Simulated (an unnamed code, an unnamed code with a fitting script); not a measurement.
# KMgH3 (Pm-3m): converging an RPA energy, part 2 of 4

Aim: see which settings move the RPA energy of KMgH3 (Pm-3m), and what they cost.

unnamed code; EXX+RPA on LDA, plane waves, norm-conserving pseudopotentials.

So far. Step 7 (Response cutoff, 3×3×3 mesh, cutoffs to 240 eV, 578 …): Extrapolated from these cutoffs, the correlation energy is -5.53 eV per atom (fit error 0.06); such a limit moves with the range of cutoffs. Step 8 (Bands, 3×3×3 mesh, cutoffs to 160 eV, 26 empty bands): Extrapolated from these cutoffs, the correlation energy is -4.96 eV per atom (fit error 0.08); such a limit moves with the range of cutoffs.

### Step 9. Bands, 3×3×3 mesh, cutoffs to 160 eV, 28 empty bands, volume +5 %

Input file input.yaml:

```yaml
crystal:
  lattice:
    - [4.0909953362, 0.0, 0.0]
    - [0.0, 4.0909953362, 0.0]
    - [0.0, 0.0, 4.0909953362]
  atoms:
    - { symbol: K, position: [0.0, 0.0, 0.0] }
    - { symbol: Mg, position: [0.5, 0.5, 0.5] }
    - { symbol: H, position: [0.0, 0.5, 0.5] }
    - { symbol: H, position: [0.5, 0.0, 0.5] }
    - { symbol: H, position: [0.5, 0.5, 0.0] }
kpoints:
  mp_grid: { grid: [3, 3, 3] }
hamiltonian:
  xc: lda
  pseudopotentials: { kind: nc, xc_functional: pbe }
scf:
  occupations: { method: fixed }
  lower_state_search: "off"
  convergence: { dr2_threshold: 1.0e-09 }
output:
  rpa_energy:
    ecut_chi_ladder: [96, 112, 128, 144, 160]
    long_wavelength: optical_limit
    n_empty_bands: 28
basis:
  ecutwfc: 1142.878222
  xc_grid: 3
```

Started as:

```sh
> dft run input.yaml --threads 16 --pin off --max-ram 27648MiB --backend cpu --events-out ev --progress --plain --runs-dir out
```

Output:

```text
[...]
Crystal: 5 atoms, lattice volume = 68.468 Å³
Basis set: ecut = 1142.878222 eV, 6031 PW (Γ), exchange–correlation on 144×144×144 points (27 copies of the dense FFT grid, shifted against one another)
Bands: 16, of which v1, the nominal top of the filled ones, is band 11 counted from 1 (10 counted from 0)
Symmetry: 48 space group operations
[...]
k-points: 4 of 27
[...]
E_c(E_cut→∞)            =       -24.568717 ± 0.388243 eV  (E_cut^-3/2 fit over 5 rungs)
[...]
( 0.0000,  0.0000,  0.3333)    0.51195     0.049220           0.045414   0.028347
    ( 0.0000,  0.3333,  0.3333)    0.72401     0.089297           0.081386   0.054727
    ( 0.3333,  0.3333,  0.3333)    0.88673     0.123064           0.110725   0.079198
  core–valence xc dropped  : E_EXX =     -2415.815056 eV   E_EXX+RPA =     -2440.383773 eV
  core–valence xc semilocal: E_EXX =     -2416.798740 eV   E_EXX+RPA =     -2441.367457 eV
[key lines of the parts left out:]
SCF converged after 8 iterations
Free energy (F): -2425.151218 eV
Fermi energy:    2.555083 eV
```

Elapsed: 18 s, on 16 threads of Arm Neoverse V2, shared host; peak memory 0.46 GiB; 22 s of CPU time.

Numbers from this step:

```yaml
exact_exchange_energy: -343.1588 eV
rpa_correlation_energy: -24.57 eV
```

Extrapolated from these cutoffs, the correlation energy is -4.91 eV per atom (fit error 0.08); such a limit moves with the range of cutoffs.

### Step 10. Bands, 3×3×3 mesh, cutoffs to 160 eV, 90 empty bands

Edit input.yaml of step 9 so:

```diff
@@ -2,5 +2,5 @@
   lattice:
-    - [4.0909953362, 0.0, 0.0]
-    - [0.0, 4.0909953362, 0.0]
-    - [0.0, 0.0, 4.0909953362]
+    - [4.025, 0.0, 0.0]
+    - [0.0, 4.025, 0.0]
+    - [0.0, 0.0, 4.025]
   atoms:
@@ -24,3 +24,3 @@
     long_wavelength: optical_limit
-    n_empty_bands: 28
+    n_empty_bands: 90
 basis:
```

Output:

```text
[...]
Crystal: 5 atoms, lattice volume = 65.208 Å³
Basis set: ecut = 1142.878222 eV, 5743 PW (Γ), exchange–correlation on 135×135×135 points (27 copies of the dense FFT grid, shifted against one another)
Bands: 16, of which v1, the nominal top of the filled ones, is band 11 counted from 1 (10 counted from 0)
Symmetry: 48 space group operations
[...]
k-points: 4 of 27
[...]
E_c(E_cut→∞)            =       -24.692536 ± 0.396390 eV  (E_cut^-3/2 fit over 5 rungs)
[...]
( 0.0000,  0.0000,  0.3333)    0.52035     0.049997           0.048138   0.028781
    ( 0.0000,  0.3333,  0.3333)    0.73588     0.090659           0.086893   0.055557
    ( 0.3333,  0.3333,  0.3333)    0.90127     0.124887           0.119167   0.080389
  core–valence xc dropped  : E_EXX =     -2415.786453 eV   E_EXX+RPA =     -2440.478989 eV
  core–valence xc semilocal: E_EXX =     -2416.770200 eV   E_EXX+RPA =     -2441.462736 eV
[key lines of the parts left out:]
SCF converged after 8 iterations
Free energy (F): -2425.223764 eV
Fermi energy:    2.883459 eV
```

It took 21 s on 16 threads; peak memory 0.53 GiB.

This step gave:

```
exact exchange energy  : -343.7388 eV
RPA correlation energy : -24.69 eV
```

Extrapolated from these cutoffs, the correlation energy is -4.94 eV per atom (fit error 0.08); such a limit moves with the range of cutoffs.

### Step 11. Bands, 3×3×3 mesh, cutoffs to 160 eV, 94 empty bands, volume +5 %

Edit input.yaml of step 10 so:

```diff
@@ -2,5 +2,5 @@
   lattice:
-    - [4.025, 0.0, 0.0]
-    - [0.0, 4.025, 0.0]
-    - [0.0, 0.0, 4.025]
+    - [4.0909953362, 0.0, 0.0]
+    - [0.0, 4.0909953362, 0.0]
+    - [0.0, 0.0, 4.0909953362]
   atoms:
@@ -24,3 +24,3 @@
     long_wavelength: optical_limit
-    n_empty_bands: 90
+    n_empty_bands: 94
 basis:
```

Output:

```text
[...]
Crystal: 5 atoms, lattice volume = 68.468 Å³
Basis set: ecut = 1142.878222 eV, 6031 PW (Γ), exchange–correlation on 144×144×144 points (27 copies of the dense FFT grid, shifted against one another)
Bands: 16, of which v1, the nominal top of the filled ones, is band 11 counted from 1 (10 counted from 0)
Symmetry: 48 space group operations
[...]
k-points: 4 of 27
[...]
E_c(E_cut→∞)            =       -24.486982 ± 0.391273 eV  (E_cut^-3/2 fit over 5 rungs)
[...]
( 0.0000,  0.0000,  0.3333)    0.51195     0.049220           0.047405   0.028355
    ( 0.0000,  0.3333,  0.3333)    0.72401     0.089297           0.085623   0.054742
    ( 0.3333,  0.3333,  0.3333)    0.88673     0.123064           0.117485   0.079219
  core–valence xc dropped  : E_EXX =     -2415.815056 eV   E_EXX+RPA =     -2440.302039 eV
  core–valence xc semilocal: E_EXX =     -2416.798740 eV   E_EXX+RPA =     -2441.285723 eV
[key lines of the parts left out:]
SCF converged after 8 iterations
Free energy (F): -2425.151218 eV
Fermi energy:    2.555083 eV
```

The job ended after 21 s (16 threads; peak memory 0.57 GiB; 33 s of CPU time).

This step gave:

```yaml
exact_exchange_energy: -343.1588 eV
rpa_correlation_energy: -24.49 eV
```

Extrapolated from these cutoffs, the correlation energy is -4.90 eV per atom (fit error 0.08); such a limit moves with the range of cutoffs.

### Step 12. k mesh, 2×2×2 mesh, cutoffs to 160 eV, 299 empty bands

input.yaml, the sections that differ from step 11:

```yaml
crystal:
  lattice:
    - [4.025, 0.0, 0.0]
    - [0.0, 4.025, 0.0]
    - [0.0, 0.0, 4.025]
  atoms:
    - { symbol: K, position: [0.0, 0.0, 0.0] }
    - { symbol: Mg, position: [0.5, 0.5, 0.5] }
    - { symbol: H, position: [0.0, 0.5, 0.5] }
    - { symbol: H, position: [0.5, 0.0, 0.5] }
    - { symbol: H, position: [0.5, 0.5, 0.0] }
kpoints:
  mp_grid: { grid: [2, 2, 2] }
output:
  rpa_energy:
    ecut_chi_ladder: [96, 112, 128, 144, 160]
    long_wavelength: optical_limit
    n_empty_bands: 299
# hamiltonian, scf, basis: as in step 11
```

Output:

```text
[...]
Crystal: 5 atoms, lattice volume = 65.208 Å³
Basis set: ecut = 1142.878222 eV, 5743 PW (Γ), exchange–correlation on 135×135×135 points (27 copies of the dense FFT grid, shifted against one another)
Bands: 16, of which v1, the nominal top of the filled ones, is band 11 counted from 1 (10 counted from 0)
Symmetry: 48 space group operations
[...]
k-points: 4 of 8
[...]
E_c(E_cut→∞)            =       -24.730378 ± 0.323017 eV  (E_cut^-3/2 fit over 5 rungs)
[...]
( 0.0000,  0.0000,  0.5000)    0.78052     0.099800           0.098431   0.061977
    ( 0.0000,  0.5000,  0.5000)    1.10382     0.171825           0.169041   0.115880
    ( 0.5000,  0.5000,  0.5000)    1.35190     0.227769           0.223520   0.162174
  core–valence xc dropped  : E_EXX =     -2415.809300 eV   E_EXX+RPA =     -2440.539678 eV
  core–valence xc semilocal: E_EXX =     -2416.793108 eV   E_EXX+RPA =     -2441.523486 eV
[key lines of the parts left out:]
SCF converged after 8 iterations
Free energy (F): -2425.093032 eV
Fermi energy:    3.085963 eV
```

Wall time 24 s (16 threads); peak memory 1.4 GiB; 66 s of CPU time.

This step gave:

```yaml
exact_exchange_energy: -344.0315 eV
rpa_correlation_energy: -24.73 eV
```

Extrapolated from these cutoffs, the correlation energy is -4.95 eV per atom (fit error 0.06); such a limit moves with the range of cutoffs.

### Step 13. k mesh, 2×2×2 mesh, cutoffs to 160 eV, 314 empty bands, volume +5 %

Edit input.yaml of step 12 so:

```diff
@@ -2,5 +2,5 @@
   lattice:
-    - [4.025, 0.0, 0.0]
-    - [0.0, 4.025, 0.0]
-    - [0.0, 0.0, 4.025]
+    - [4.0909953362, 0.0, 0.0]
+    - [0.0, 4.0909953362, 0.0]
+    - [0.0, 0.0, 4.0909953362]
   atoms:
@@ -24,3 +24,3 @@
     long_wavelength: optical_limit
-    n_empty_bands: 299
+    n_empty_bands: 314
 basis:
```

Output:

```text
[...]
Crystal: 5 atoms, lattice volume = 68.468 Å³
Basis set: ecut = 1142.878222 eV, 6031 PW (Γ), exchange–correlation on 144×144×144 points (27 copies of the dense FFT grid, shifted against one another)
Bands: 16, of which v1, the nominal top of the filled ones, is band 11 counted from 1 (10 counted from 0)
Symmetry: 48 space group operations
[...]
k-points: 4 of 8
[...]
E_c(E_cut→∞)            =       -24.621368 ± 0.358315 eV  (E_cut^-3/2 fit over 5 rungs)
[...]
( 0.0000,  0.0000,  0.5000)    0.76793     0.098333           0.097006   0.061067
    ( 0.0000,  0.5000,  0.5000)    1.08602     0.169415           0.166716   0.114220
    ( 0.5000,  0.5000,  0.5000)    1.33009     0.224698           0.220583   0.159886
  core–valence xc dropped  : E_EXX =     -2415.840032 eV   E_EXX+RPA =     -2440.461400 eV
  core–valence xc semilocal: E_EXX =     -2416.823768 eV   E_EXX+RPA =     -2441.445137 eV
[key lines of the parts left out:]
SCF converged after 8 iterations
Free energy (F): -2425.030223 eV
Fermi energy:    2.743455 eV
```

The job ended after 25 s (16 threads; peak memory 1.5 GiB; 73 s of CPU time).

Numbers from this step:

- exact exchange energy: -343.4401 eV
- RPA correlation energy: -24.62 eV

Extrapolated from these cutoffs, the correlation energy is -4.92 eV per atom (fit error 0.07); such a limit moves with the range of cutoffs.

### Step 14. k mesh, 4×4×4 mesh, cutoffs to 160 eV, 299 empty bands

input.yaml, the sections that differ from step 13:

```yaml
crystal:
  lattice:
    - [4.025, 0.0, 0.0]
    - [0.0, 4.025, 0.0]
    - [0.0, 0.0, 4.025]
  atoms:
    - { symbol: K, position: [0.0, 0.0, 0.0] }
    - { symbol: Mg, position: [0.5, 0.5, 0.5] }
    - { symbol: H, position: [0.0, 0.5, 0.5] }
    - { symbol: H, position: [0.5, 0.0, 0.5] }
    - { symbol: H, position: [0.5, 0.5, 0.0] }
kpoints:
  mp_grid: { grid: [4, 4, 4] }
output:
  rpa_energy:
    ecut_chi_ladder: [96, 112, 128, 144, 160]
    long_wavelength: optical_limit
    n_empty_bands: 299
# hamiltonian, scf, basis: as in step 13
```

Output:

```text
[...]
Crystal: 5 atoms, lattice volume = 65.208 Å³
Basis set: ecut = 1142.878222 eV, 5743 PW (Γ), exchange–correlation on 135×135×135 points (27 copies of the dense FFT grid, shifted against one another)
Bands: 16, of which v1, the nominal top of the filled ones, is band 11 counted from 1 (10 counted from 0)
Symmetry: 48 space group operations
[...]
k-points: 10 of 64
[...]
( 0.2500,  0.2500,  0.2500)    0.67595     0.077833           0.076811   0.047183
    ( 0.0000,  0.0000,  0.5000)    0.78052     0.100930           0.099562   0.062270
    ( 0.0000,  0.2500,  0.5000)    0.87265     0.120396           0.118679   0.076355
    ( 0.2500,  0.2500,  0.5000)    0.95594     0.138069           0.136001   0.089796
  core–valence xc dropped  : E_EXX =     -2415.786585 eV   E_EXX+RPA =     -2440.388299 eV
  core–valence xc semilocal: E_EXX =     -2416.770329 eV   E_EXX+RPA =     -2441.372043 eV
[key lines of the parts left out:]
SCF converged after 8 iterations
Free energy (F): -2425.218936 eV
Fermi energy:    3.025433 eV
```

Wall time 2 min (16 threads); peak memory 2.9 GiB.

Numbers from this step:

- exact exchange energy: -343.7520 eV
- RPA correlation energy: -24.60 eV

Extrapolated from these cutoffs, the correlation energy is -4.92 eV per atom (fit error 0.08); such a limit moves with the range of cutoffs.

### Step 15. k mesh, 4×4×4 mesh, cutoffs to 160 eV, 314 empty bands, volume +5 %

Edit input.yaml of step 14 so:

```diff
@@ -2,5 +2,5 @@
   lattice:
-    - [4.025, 0.0, 0.0]
-    - [0.0, 4.025, 0.0]
-    - [0.0, 0.0, 4.025]
+    - [4.0909953362, 0.0, 0.0]
+    - [0.0, 4.0909953362, 0.0]
+    - [0.0, 0.0, 4.0909953362]
   atoms:
@@ -24,3 +24,3 @@
     long_wavelength: optical_limit
-    n_empty_bands: 299
+    n_empty_bands: 314
 basis:
```

Output:

```text
[...]
Crystal: 5 atoms, lattice volume = 68.468 Å³
Basis set: ecut = 1142.878222 eV, 6031 PW (Γ), exchange–correlation on 144×144×144 points (27 copies of the dense FFT grid, shifted against one another)
Bands: 16, of which v1, the nominal top of the filled ones, is band 11 counted from 1 (10 counted from 0)
Symmetry: 48 space group operations
[...]
k-points: 10 of 64
[...]
( 0.2500,  0.2500,  0.2500)    0.66505     0.076658           0.075680   0.046487
    ( 0.0000,  0.0000,  0.5000)    0.76793     0.099420           0.098110   0.061349
    ( 0.0000,  0.2500,  0.5000)    0.85857     0.118627           0.116983   0.075239
    ( 0.2500,  0.2500,  0.5000)    0.94052     0.136073           0.134092   0.088485
  core–valence xc dropped  : E_EXX =     -2415.815165 eV   E_EXX+RPA =     -2440.297851 eV
  core–valence xc semilocal: E_EXX =     -2416.798845 eV   E_EXX+RPA =     -2441.281532 eV
[key lines of the parts left out:]
SCF converged after 7 iterations
Free energy (F): -2425.146846 eV
Fermi energy:    2.685073 eV
```

It took 1.9 min on 16 threads; peak memory 3.1 GiB.

Numbers from this step:

* exact exchange energy: -343.1707 eV
* RPA correlation energy: -24.48 eV

Extrapolated from these cutoffs, the correlation energy is -4.90 eV per atom (fit error 0.08); such a limit moves with the range of cutoffs.

### Step 16. Long-wave term, 3×3×3 mesh, cutoffs to 160 eV, 299 empty bands

input.yaml, the sections that differ from step 15:

```yaml
crystal:
  lattice:
    - [4.025, 0.0, 0.0]
    - [0.0, 4.025, 0.0]
    - [0.0, 0.0, 4.025]
  atoms:
    - { symbol: K, position: [0.0, 0.0, 0.0] }
    - { symbol: Mg, position: [0.5, 0.5, 0.5] }
    - { symbol: H, position: [0.0, 0.5, 0.5] }
    - { symbol: H, position: [0.5, 0.0, 0.5] }
    - { symbol: H, position: [0.5, 0.5, 0.0] }
kpoints:
  mp_grid: { grid: [3, 3, 3] }
output:
  rpa_energy:
    ecut_chi_ladder: [96, 112, 128, 144, 160]
    long_wavelength: neglected
    n_empty_bands: 299
# hamiltonian, scf, basis: as in step 15
```

Output:

```text
[...]
Crystal: 5 atoms, lattice volume = 65.208 Å³
Basis set: ecut = 1142.878222 eV, 5743 PW (Γ), exchange–correlation on 135×135×135 points (27 copies of the dense FFT grid, shifted against one another)
Bands: 16, of which v1, the nominal top of the filled ones, is band 11 counted from 1 (10 counted from 0)
Symmetry: 48 space group operations
[...]
k-points: 4 of 27
[...]
E_c(E_cut→∞)            =       -24.581571 ± 0.393523 eV  (E_cut^-3/2 fit over 5 rungs)
[...]
( 0.0000,  0.0000,  0.3333)    0.52035     0.049997           0.049390   0.028780
    ( 0.0000,  0.3333,  0.3333)    0.73588     0.090659           0.089436   0.055557
    ( 0.3333,  0.3333,  0.3333)    0.90127     0.124887           0.123038   0.080389
  core–valence xc dropped  : E_EXX =     -2416.014220 eV   E_EXX+RPA =     -2440.595791 eV
  core–valence xc semilocal: E_EXX =     -2416.997967 eV   E_EXX+RPA =     -2441.579538 eV
[key lines of the parts left out:]
SCF converged after 8 iterations
Free energy (F): -2425.223764 eV
Fermi energy:    2.883459 eV
```

Run time: 23 s. Hardware: 16 threads; peak memory 1.5 GiB.

This step gave:

```
exact exchange energy  : -343.9665 eV
RPA correlation energy : -24.58 eV
```

Extrapolated from these cutoffs, the correlation energy is -4.92 eV per atom (fit error 0.08); such a limit moves with the range of cutoffs.

### Step 17. Long-wave term, 3×3×3 mesh, cutoffs to 160 eV, 314 empty bands, volume +5 %

Edit input.yaml of step 16 so:

```diff
@@ -2,5 +2,5 @@
   lattice:
-    - [4.025, 0.0, 0.0]
-    - [0.0, 4.025, 0.0]
-    - [0.0, 0.0, 4.025]
+    - [4.0909953362, 0.0, 0.0]
+    - [0.0, 4.0909953362, 0.0]
+    - [0.0, 0.0, 4.0909953362]
   atoms:
@@ -24,3 +24,3 @@
     long_wavelength: neglected
-    n_empty_bands: 299
+    n_empty_bands: 314
 basis:
```

Output:

```text
[...]
Crystal: 5 atoms, lattice volume = 68.468 Å³
Basis set: ecut = 1142.878222 eV, 6031 PW (Γ), exchange–correlation on 144×144×144 points (27 copies of the dense FFT grid, shifted against one another)
Bands: 16, of which v1, the nominal top of the filled ones, is band 11 counted from 1 (10 counted from 0)
Symmetry: 48 space group operations
[...]
k-points: 4 of 27
[...]
E_c(E_cut→∞)            =       -24.379138 ± 0.388472 eV  (E_cut^-3/2 fit over 5 rungs)
[...]
( 0.0000,  0.0000,  0.3333)    0.51195     0.049220           0.048642   0.028355
    ( 0.0000,  0.3333,  0.3333)    0.72401     0.089297           0.088133   0.054741
    ( 0.3333,  0.3333,  0.3333)    0.88673     0.123064           0.121306   0.079219
  core–valence xc dropped  : E_EXX =     -2416.035571 eV   E_EXX+RPA =     -2440.414709 eV
  core–valence xc semilocal: E_EXX =     -2417.019255 eV   E_EXX+RPA =     -2441.398393 eV
[key lines of the parts left out:]
SCF converged after 8 iterations
Free energy (F): -2425.151218 eV
Fermi energy:    2.555083 eV
```

The job ended after 29 s (16 threads; peak memory 1.6 GiB).

This step gave:

```yaml
exact_exchange_energy: -343.3794 eV
rpa_correlation_energy: -24.38 eV
```

Extrapolated from these cutoffs, the correlation energy is -4.88 eV per atom (fit error 0.08); such a limit moves with the range of cutoffs.

### Step 18. Response cutoff, 3×3×3 mesh, cutoffs to 340 eV, 928 empty bands

input.yaml, the sections that differ from step 17:

```yaml
crystal:
  lattice:
    - [4.025, 0.0, 0.0]
    - [0.0, 4.025, 0.0]
    - [0.0, 0.0, 4.025]
  atoms:
    - { symbol: K, position: [0.0, 0.0, 0.0] }
    - { symbol: Mg, position: [0.5, 0.5, 0.5] }
    - { symbol: H, position: [0.0, 0.5, 0.5] }
    - { symbol: H, position: [0.5, 0.0, 0.5] }
    - { symbol: H, position: [0.5, 0.5, 0.0] }
output:
  rpa_energy:
    ecut_chi_ladder: [204, 238, 272, 306, 340]
    long_wavelength: optical_limit
    n_empty_bands: 928
# kpoints, hamiltonian, scf, basis: as in step 17
```

Output:

```text
[...]
Crystal: 5 atoms, lattice volume = 65.208 Å³
Basis set: ecut = 1142.878222 eV, 5743 PW (Γ), exchange–correlation on 135×135×135 points (27 copies of the dense FFT grid, shifted against one another)
Bands: 16, of which v1, the nominal top of the filled ones, is band 11 counted from 1 (10 counted from 0)
Symmetry: 48 space group operations
[...]
k-points: 4 of 27
[...]
E_c(E_cut→∞)            =       -29.771138 ± 0.207288 eV  (E_cut^-3/2 fit over 5 rungs)
[...]
( 0.0000,  0.0000,  0.3333)    0.52035     0.049997           0.049877   0.028754
    ( 0.0000,  0.3333,  0.3333)    0.73588     0.090659           0.090418   0.055505
    ( 0.3333,  0.3333,  0.3333)    0.90127     0.124887           0.124522   0.080311
  core–valence xc dropped  : E_EXX =     -2415.786453 eV   E_EXX+RPA =     -2445.557592 eV
  core–valence xc semilocal: E_EXX =     -2416.770200 eV   E_EXX+RPA =     -2446.541339 eV
[key lines of the parts left out:]
SCF converged after 8 iterations
Free energy (F): -2425.223764 eV
Fermi energy:    2.883459 eV
```

The job ended after 2.5 min (16 threads; peak memory 5.8 GiB).

Numbers from this step:

```yaml
exact_exchange_energy: -343.7388 eV
rpa_correlation_energy: -29.77 eV
```

Extrapolated from these cutoffs, the correlation energy is -5.95 eV per atom (fit error 0.04); such a limit moves with the range of cutoffs.

(Part 2 of 4 ends here.)

[Paths, hosts, dates, memory and timing lines, banners, echoed tables and standing remarks are left out of the program output.]

[Logs are printed without paths, hosts, clocks, repeated set-up lines and the standing remarks that a program may print on its own settings, such as how far it seeks lower states.]

[Runs of the session that timed out or met a known fault of the program may be left out.]

[Hosts, paths, dates, database ids (printed as entryN), source tags and the programs' standing remarks are cut or masked in the printed files.]
